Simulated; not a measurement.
# TeAu2 (model cell, started as cuprite): phonon inputs changed

Wanted: the effect of changed and faulty phonon settings on TeAu2 (model cell, started as cuprite).

Program: an electronic-structure code. Level of theory: DFT PBEsol, scalar-relativistic, plane waves, PAW. Results are calculated unless marked as measured.

The structure was built from a prototype and need not be the compound's stable phase.

In doubt: the program warns that the response may not be converged on this k-mesh, which bears on the force constants and all frequencies.

### Step 1. The structure

Symmetry: Pn-3m, No. 224, cubic system. Conventional cell: a = 5.874 Å, b = 5.874 Å, c = 5.874 Å, α = 90.00°, β = 90.00°, γ = 90.00°. Nearest to Te lie 4 Au at 2.54 Å. Nearest to Au lie 2 Te at 2.54 Å. Farther neighbours and most contacts between anions are not listed.

Coordinates:

```cif
data_structure
_symmetry_space_group_name_H-M 'P 1'
_symmetry_Int_Tables_number 1
_cell_length_a 5.8744
_cell_length_b 5.8744
_cell_length_c 5.8744
_cell_angle_alpha 90.000
_cell_angle_beta 90.000
_cell_angle_gamma 90.000
_cell_volume 202.71
loop_
_atom_site_label
_atom_site_type_symbol
_atom_site_fract_x
_atom_site_fract_y
_atom_site_fract_z
_atom_site_occupancy
Te1 Te 0.00000 0.00000 0.00000 1
Te2 Te 0.50000 0.50000 0.50000 1
Au3 Au 0.25000 0.25000 0.25000 1
Au4 Au 0.75000 0.75000 0.25000 1
Au5 Au 0.75000 0.25000 0.75000 1
Au6 Au 0.25000 0.75000 0.75000 1
```

### Step 2. Phonons on a q mesh

The cell comes from relaxations at this level that are not shown. The mesh has a single point along some directions, so zone-edge points there are not solved. Linear response on a 1×1×1 q mesh gives force constants as far as a supercell of that size would.

Contents of input.yaml:

```yaml
crystal:
  lattice:
    - [5.8743622985, 0.0, 0.0]
    - [0.0, 5.8743622985, 0.0]
    - [0.0, 0.0, 5.8743622985]
  atoms:
    - { symbol: Te, position: [0.0, 0.0, 0.0] }
    - { symbol: Te, position: [0.5, 0.5, 0.5] }
    - { symbol: Au, position: [0.25, 0.25, 0.25] }
    - { symbol: Au, position: [0.75, 0.75, 0.25] }
    - { symbol: Au, position: [0.75, 0.25, 0.75] }
    - { symbol: Au, position: [0.25, 0.75, 0.75] }
kpoints:
  mp_grid: { grid: [4, 4, 4] }
hamiltonian:
  xc: pbesol
scf:
  occupations: { method: fixed }
output:
  eigenvalues: true
phonons:
  method: dfpt
  dielectric: true
  rigid_motions: translations
  raman: true
  qmesh: [1, 1, 1]
  temperatures: { t_max: 1000, t_step: 50 }
  qpath:
    path:
      - [[0.0, 0.0, 0.0], [0.0, 0.5, 0.0], [0.5, 0.5, 0.0], [0.0, 0.0, 0.0], [0.5, 0.5, 0.5], [0.0, 0.5, 0.0]]
      - [[0.5, 0.5, 0.5], [0.5, 0.5, 0.0]]
    npoints: 10
```

The run is started by

```bash
dft run input.yaml --threads 8 --pin off --max-ram 14336MiB --backend cpu --events-out ev --progress --plain --runs-dir out
```

Numbers of over 12 decimals in the logs are rounded to 6 here.

The program printed:

```text
Warning: phonons: the dynamical matrix that this run interpolates holds no multipole term above the dipole-dipole one, and a site of this crystal is no centre of inversion, so its interpolated transverse optical and acoustic branches and sound speeds can stay off near Gamma, and the density of states and the thermodynamics with them. What a run solves at a wave vector of phonons.qpoints, Gamma apart, where the deck admits one, is free of this, and under fd what a larger phonons.supercell samples
Engine: dft, x86_64-unknown-linux-gnu
Pseudopotentials: kind: paw
Pseudopotential: Te, paw, valence charge 16, recommended cutoff 420 eV (normal), Te.paw
Pseudopotential: Au, paw, valence charge 19, recommended cutoff 420 eV (normal), Au.paw
Functional definition: PBEsol
  exchange = pbesol_x
  correlation = pbesol_c
Crystal: 6 atoms, lattice volume = 202.713 Å³
Basis set: ecut = 420 eV, 3911 PW (Γ), exchange–correlation on 80×80×80 points (8 copies of the dense FFT grid, shifted against one another)
Bands: 65, of which v1, the nominal top of the filled ones, is band 54 counted from 1 (53 counted from 0)
Symmetry: 48 space group operations
k-points: 24 of 64 (irreducible under 2 space group operations, time reversal used)
Non-local potential: Te, projectors of the file, l = 0: 2, l = 1: 2, l = 2: 2, l = 3: 2
Non-local potential: Au, projectors of the file, l = 0: 3, l = 1: 2, l = 2: 2, l = 3: 1
PAW form: soft (Blöchl's): semilocal exchange-correlation on the pseudo side does not see the compensation charge
PAW frozen core: Te, regenerated for the run's functional, and the local potential with it (the file was generated under x = pbe(κ = 0.804, μ = 0.219515), c = pbe(β = 0.066725))
PAW frozen core: Au, regenerated for the run's functional, and the local potential with it (the file was generated under x = pbe(κ = 0.804, μ = 0.219515), c = pbe(β = 0.066725))
PAW one-centre angular grid: Te, 590 points (default); XC on 64 Gauss nodes
PAW one-centre angular grid: Au, 590 points (default); XC on 64 Gauss nodes
Initial density: superposition of atomic densities (neutral atoms: chi_scale 0, normalization atom), corrected by the library's trained network
Initial wavefunctions: pseudopotential atomic-orbital guess
Functional: x = pbesol(κ = 0.804, μ = 0.123457), c = pbesol(β = 0.046)
SCF iter   1: F=—  HF=-65830.058201 eV  |F-HF|=—  |Δ(HF+E_count)|=         —  Δρ=3.11e-3  dr2=3.25e-2  ethr=1.77e-3  ⟨swp⟩=5.0  Hψ=5225  notcnv=0  defer=193
preconditioner: auto → Resta (q_TF=auto, 2.456 Å⁻¹)  ε∞=6.5  [insulator: Δε(μ)=2.089 eV  Ē_g=8.355 eV  n_scr=56 (ndim 8)  ℏωp=19.5 eV  f_vac=0.207  ε∞_Penn≈6.5]
SCF iter   2: F=—  HF=-65830.053082 eV  |F-HF|=—  |Δ(HF+E_count)|=   5.12e-3  Δρ=1.37e-3  dr2=7.31e-3  ethr=3.01e-5  ⟨swp⟩=2.0  Hψ=2533  notcnv=0  defer=211
SCF iter   3: F=—  HF=-65830.052944 eV  |F-HF|=—  |Δ(HF+E_count)|=   1.38e-4  Δρ=5.00e-4  dr2=1.21e-3  ethr=6.77e-6  ⟨swp⟩=2.0  Hψ=2172  notcnv=0  defer=212
SCF iter   4: F=—  HF=-65830.053453 eV  |F-HF|=—  |Δ(HF+E_count)|=   5.09e-4  Δρ=1.56e-4  dr2=5.33e-5  ethr=1.12e-6  ⟨swp⟩=2.0  Hψ=2172  notcnv=0  defer=211
SCF iter   5: F=—  HF=-65830.053527 eV  |F-HF|=—  |Δ(HF+E_count)|=   7.47e-5  Δρ=5.61e-5  dr2=8.26e-6  ethr=4.94e-8  ⟨swp⟩=2.0  Hψ=2119  notcnv=0  defer=138
SCF iter   6: F=—  HF=-65830.053526 eV  |F-HF|=—  |Δ(HF+E_count)|=   1.62e-6  Δρ=1.15e-5  dr2=2.89e-7  ethr=7.65e-9  ⟨swp⟩=2.0  Hψ=2359  notcnv=0  defer=114
SCF iter   7: F=—  HF=-65830.053526 eV  |F-HF|=—  |Δ(HF+E_count)|=   5.76e-7  Δρ=2.52e-6  dr2=1.54e-8  ethr=2.68e-10  ⟨swp⟩=2.0  Hψ=2119  notcnv=0  defer=114
SCF iter   8: F=—  HF=-65830.053526 eV  |F-HF|=—  |Δ(HF+E_count)|=   1.78e-8  Δρ=6.14e-7  dr2=1.16e-9  ethr=1.42e-11  ⟨swp⟩=2.0  Hψ=2118  notcnv=0  defer=114
SCF iter   9: F=—  HF=-65830.053526 eV  |F-HF|=—  |Δ(HF+E_count)|=   1.50e-9  Δρ=1.85e-7  dr2=1.18e-10  ethr=1.00e-12  ⟨swp⟩=15.0  Hψ=10294  notcnv=0
SCF iter  10: F=-65830.053526 eV  HF=-65830.053526 eV  |F-HF|=1.46e-11  |Δ(HF+E_count)|=  1.75e-10  Δρ=7.00e-8  dr2=1.08e-11  ethr=1.00e-12  ⟨swp⟩=6.8  Hψ=7031  notcnv=0
SCF 1 converged in 10 iterations: F = -65830.053526 eV  dr2 = 1.08e-11
  greatest PAW one-centre occupation: 1.001 electrons in one spin orbital (limit 2), on the Au atom at site 5 (counted from 0), in its partial waves of l = 0
DFPT response loops at Γ: preconditioner auto → none (the input reference at scf.mixing.eps_inf says where Resta's filter doesn't serve); β = 0.50; Broyden in place of MSR1
── the response to a field inside a basis, on 6×6×6 k-points: an SCF that follows is theirs, and a resumed run solves both again ──
Bands: 55, of which v1, the nominal top of the filled ones, is band 54 counted from 1 (53 counted from 0)
k-points: 10
Initial density: handed on by an earlier stage of this run
Initial wavefunctions: pseudopotential atomic-orbital guess (no wavefunctions were taken with the density)
Eigensolver: Dense (10 Hₖ)
SCF iter   1: F=—  HF=-65829.678806 eV  |F-HF|=—  |Δ(HF+E_count)|=         —  Δρ=3.51e-4  dr2=1.14e-4  ethr=1.00e-1
preconditioner: auto → Resta (q_TF=auto, 2.456 Å⁻¹)  ε∞=12.4  [insulator: Δε(μ)=2.277 eV  Ē_g=5.770 eV  n_scr=56 (ndim 8)  ℏωp=19.5 eV  f_vac=0.197  ε∞_Penn≈12.4]
SCF iter   2: F=—  HF=-65829.678832 eV  |F-HF|=—  |Δ(HF+E_count)|=   2.62e-5  Δρ=1.93e-4  dr2=4.39e-5  ethr=1.05e-7
SCF iter   3: F=—  HF=-65829.678849 eV  |F-HF|=—  |Δ(HF+E_count)|=   1.72e-5  Δρ=4.54e-5  dr2=4.85e-6  ethr=4.06e-8
SCF iter   4: F=—  HF=-65829.678850 eV  |F-HF|=—  |Δ(HF+E_count)|=   9.58e-7  Δρ=1.18e-5  dr2=5.22e-7  ethr=4.50e-9
SCF iter   5: F=—  HF=-65829.678851 eV  |F-HF|=—  |Δ(HF+E_count)|=   3.86e-7  Δρ=5.07e-6  dr2=7.18e-8  ethr=4.83e-10
SCF iter   6: F=—  HF=-65829.678851 eV  |F-HF|=—  |Δ(HF+E_count)|=   5.80e-8  Δρ=1.28e-6  dr2=3.86e-9  ethr=6.65e-11
SCF iter   7: F=—  HF=-65829.678851 eV  |F-HF|=—  |Δ(HF+E_count)|=   3.55e-9  Δρ=2.21e-7  dr2=1.14e-10  ethr=3.58e-12
SCF iter   8: F=-65829.678851 eV  HF=-65829.678851 eV  |F-HF|=2.91e-11  |Δ(HF+E_count)|=  1.46e-10  Δρ=5.14e-8  dr2=6.59e-12  ethr=1.00e-12
SCF 1 converged in 8 iterations: F = -65829.678851 eV  dr2 = 6.59e-12
  greatest PAW one-centre occupation: 1.001 electrons in one spin orbital (limit 2), on the Au atom at site 4 (counted from 0), in its partial waves of l = 0
DFPT response loops at Γ: mixed as the last ones told, above
DFPT response loops at Γ: mixed as the last ones told, above
[...]
E_local      = -15005.174521  (includes V_loc(G=0)·N_el)
  E_nonlocal   = -304.518422
  E_hartree    = 6871.325812
  E_xc         = -1148.832396
  E_vxc        = -1300.841764  (∫ρ·V_xc dr)
  E_paw        = -47438.230748  (= ΣΔE_a)
  E_vpaw       = -2226.122153  (= ΣTr[D̂ρ^β])
  E_aug_tail   = 0.004815  (compensation charges beyond the density's cutoff)
  E_ewald      = -11593.257930
  E_core_change = 1.987547  (= ΣΔE_core)
  E_smearing   = -0.000000  (= −TS)
  E_closure    = 0.000000  (closes the sum)
  Σ components = -65830.053526   (vs F -65830.053526, Δ=0.00e0)
--- Band table (eV; the first three rows and the last of 24) ---
  k-point 0: bands = [... 50 lower, 5.3243, 6.3261, 6.3261, 6.3261, 8.6481, 9.2249, 9.2249, 12.4768, ... 7 higher]
  k-point 1: bands = [... 50 lower, 5.8748, 5.8748, 6.3439, 6.3439, 9.5091, 9.6592, 10.2750, 11.5726, ... 7 higher]
  k-point 2: bands = [... 50 lower, 6.1289, 6.1289, 6.5044, 6.5044, 10.7869, 10.7869, 11.0389, 11.0389, ... 7 higher]
  k-point 23: bands = [... 50 lower, 5.4716, 5.8655, 5.8655, 5.8655, 10.7180, 10.8543, 10.8543, 10.8543, ... 7 higher]
--- Phonons (Γ-DFPT): 2 representative perturbations + reference, on 24 of 64 k-points (Σ response iterations 6) ---
  k mesh reduced under 2 symmetry operations, with k and −k counted as one. Each operation leaves every solved perturbation unchanged. A smaller set is not considered because the run solves the response to a homogeneous field
  ASR residual: 2.255e-4 → 0.000e0 eV/Å²; symmetrization residual: 3.412e-5 eV/Å²
  ASR residual per site (eV/Å²): 2.26e-4 2.26e-4 6.34e-5 6.34e-5 6.34e-5 6.34e-5
  Γ frequencies (cm⁻¹): 0.00 0.00 0.00 2.69 2.69 2.69 53.96 53.96 65.21 65.21 65.21 152.79 175.47 175.47 175.47 222.06 222.06 222.06
  ε∞ (high-frequency dielectric tensor):
        6.945899     0.000000     0.000000
        0.000000     6.945899     0.000000
        0.000000     0.000000     6.945899
  ε⁰ (static dielectric tensor: ions relaxed, cell fixed):
        7.720385    -0.000000    -0.000000
       -0.000000     7.720385    -0.000000
       -0.000000    -0.000000     7.720385
  ε⁰ − ε∞ (ionic part):
        0.774486    -0.000000    -0.000000
       -0.000000     0.774486    -0.000000
       -0.000000    -0.000000     0.774486
  softest optical mode at Γ: 2.69 cm⁻¹; the repairs (sum rule, projections) moved no ω² at Γ by more than (1.34 cm⁻¹)²
  Born effective charges Z* (e; rows j = field, columns β = displacement):
    site 0:
         0.46846    0.00000    0.00000
        -0.00000    0.46846   -0.00000
        -0.00000    0.00000    0.46846
    site 1:
         0.46846    0.00000    0.00000
        -0.00000    0.46846   -0.00000
        -0.00000    0.00000    0.46846
    site 2:
        -0.23423    0.47360    0.47360
         0.47360   -0.23423    0.47360
         0.47360    0.47360   -0.23423
    site 3:
        -0.23423    0.47360   -0.47360
         0.47360   -0.23423   -0.47360
        -0.47360   -0.47360   -0.23423
    site 4:
        -0.23423   -0.47360    0.47360
        -0.47360   -0.23423   -0.47360
         0.47360   -0.47360   -0.23423
    site 5:
        -0.23423   -0.47360   -0.47360
        -0.47360   -0.23423    0.47360
        -0.47360    0.47360   -0.23423
  Z* charge neutrality: 1.170e-2 e pre-enforcement
  solved inside a basis spanned on kpoints, on 6×6×6 k-points transformed towards the longest dipole: ε∞ is read to err by 3.1e-2, Z* by 2.5e-2 e (field_mesh: kpoints solves on kpoints); Z* is corrected for what the basis lacks
  Raman tensors (in the event stream and the table raman_tensors.tsv): an entry may err by 2.8e0 Å², one of the second-order susceptibility by 9.4e-18 pm/V (basis, points and sum rule); their sum over the sites missed zero by 8.882e-16 Å² ahead of its enforcement
  optical modes at Γ without the LO–TO term, one row a degenerate level:
      ω (cm⁻¹)  modes    IR ((D/Å)²/amu)  static Raman (Å⁴/amu)  depolarisation
          2.69      3             0.0000                 0.0000               —
         53.96      2             0.0000                 0.0000               —
         65.21      3             0.9383                 0.0000               —
        152.79      1             0.0000                 0.0000               —
        175.47      3             0.0000                26.2425           0.750
        222.06      3             0.0074                 0.0000               —
  optical modes at Γ + LO–TO along q̂ = [1.0000, 0.0000, 0.0000]:
      ω (cm⁻¹)  modes    IR ((D/Å)²/amu)  static Raman (Å⁴/amu)  depolarisation
          2.69      3             0.0000                 0.0000               —
         53.96      2             0.0000                 0.0000               —
         65.21      2             0.6256                 0.0000               —
         68.74      1             0.3127                 0.0000               —
        152.79      1             0.0000                 0.0000               —
        175.47      3             0.0000                26.2425           0.750
        222.06      2             0.0049                 0.0000               —
        222.07      1             0.0025                 0.0000               —
  optical modes at Γ + LO–TO along q̂ = [0.0000, 1.0000, 0.0000]:
      ω (cm⁻¹)  modes    IR ((D/Å)²/amu)  static Raman (Å⁴/amu)  depolarisation
          2.69      3             0.0000                 0.0000               —
         53.96      2             0.0000                 0.0000               —
         65.21      2             0.6256                 0.0000               —
         68.74      1             0.3127                 0.0000               —
        152.79      1             0.0000                 0.0000               —
        175.47      3             0.0000                26.2425           0.750
        222.06      2             0.0049                 0.0000               —
        222.07      1             0.0025                 0.0000               —
  optical modes at Γ + LO–TO along q̂ = [0.0000, 0.0000, 1.0000]:
      ω (cm⁻¹)  modes    IR ((D/Å)²/amu)  static Raman (Å⁴/amu)  depolarisation
          2.69      3             0.0000                 0.0000               —
         53.96      2             0.0000                 0.0000               —
         65.21      2             0.6256                 0.0000               —
         68.74      1             0.3127                 0.0000               —
        152.79      1             0.0000                 0.0000               —
        175.47      3             0.0000                26.2425           0.750
        222.06      2             0.0049                 0.0000               —
        222.07      1             0.0025                 0.0000               —
--- Phonons (arbitrary-q DFPT): 1 irreducible q on the 1×1×1 mesh ---
  q = [0.0000, 0.0000, 0.0000] (star 1, of the zone-centre solve; hermiticity 4.42e-6, symmetrization 5.81e-7): -0.00 -0.00 0.00 2.69 2.69 2.69 53.96 53.96 65.21 65.21 65.21 152.79 175.47 175.47 175.47 222.06 222.06 222.06
  sum rule: each row above includes the acoustic sum rule's correction from the zone centre's row sums; it moved no ω² by more than (0.69 cm⁻¹)²
  mesh force constants: q→R imaginary residual 0.00e0; ASR residual 2.255e-4 → 0.000e0 eV/Å²; symmetrization residual 1.332e-14 eV/Å²
  interpolated dispersion: 63 rows × 18 modes
  density of states and harmonic sums: on the 11×11×11 q-mesh, interpolated from the force constants of a 1×1×1 supercell (with the dipole–dipole term)
  largest difference from the sums on the solved wave vectors: F 2.99e-1 eV, S 5.51e-4 and C_V 2.52e-4 eV/K
  zero-point energy: 0.110389 eV/cell   skipped modes (ω ≤ 0): 9, of them read as no rigid motion or as one in doubt: 6 (7.213e-2 modes/cell left out, lowest -12.20 cm⁻¹)   left out of the sums: 4.13e-3 of the cell's modes: C_V's classical limit lies that fraction below 3 k_B per atom; for a crystal, a wire or a layer, F and S can be off by more, and a phonons.interpolated_qmesh denser along its periods is the remedy for the sampling
[key lines of the parts left out:]
SCF converged after 10 iterations
Free energy (F): -65830.053526 eV
Fermi energy:    6.559037 eV
```

The job ended after 3.7 min (8 threads of Intel Xeon Platinum 8375C at 2.90GHz (Ice Lake), shared host; peak memory 2.2 GiB; 18 min of CPU time).

This step gave:

```yaml
gap_on_the_k_mesh: 2.089 eV
volume_per_atom: 33.79 Å³
sum_rule_residual_before_enforcement: 2.26e-4 eV/Å²
miss_of_the_charge_sum_rule: 0.01170 e
estimated_error_of_the_dielectric_tensor: 0.03061
estimated_error_of_the_born_charges: 0.02490 e
point_group: m-3m
highest_optical_mode_at_the_zone_centre_no_lo_to_term: 222.1 cm⁻¹
lowest_optical_zone_centre_mode: 2.69 cm⁻¹
mean_high_frequency_dielectric_constant: 6.946
largest_born_charge_third_of_the_trace: 0.4685 e
mean_static_dielectric_constant: 7.720
top_of_the_zone_centre_spectrum_with_the_field: 222.1 cm⁻¹
lowest_mode_on_the_q_mesh_acoustic_modes_at_gamma_apart: 2.69 cm⁻¹
highest_frequency_at_a_solved_wavevector_no_lo_to_term_at_gamma: 222.1 cm⁻¹
```

Frequencies (cm⁻¹) solved at each irreducible wavevector; negative means imaginary. Frequencies by wavevector, by row:

```tsv
q in reciprocal lattice units	star	mode 1	mode 2	mode 3	mode 4	mode 16	mode 17	mode 18
0 0 0	1	0	0	0	2.7	222.1	222.1	222.1
```

Symmetry leaves 1 wavevectors to solve. The lowest mode among them, the acoustic zeros apart, lies at Γ and is real, 2.7 cm⁻¹.

The log warns of the k mesh: “the force constants stand on the 4×4×4 k-mesh, whose period is 11.49 times the interband length at k = (0.0000, 0.0000, 0.0000), direct gap 2.322 eV, under 14: take them and everything formed from them as unconverged”.

[end of part 1 of 2]

[Logs are printed without paths, hosts, clocks, repeated set-up lines and the standing remarks that a program may print on its own settings, such as how far it seeks lower states.]

[Hosts, paths, dates, database ids (printed as entryN), source tags and the programs' standing remarks are cut or masked in the printed files.]
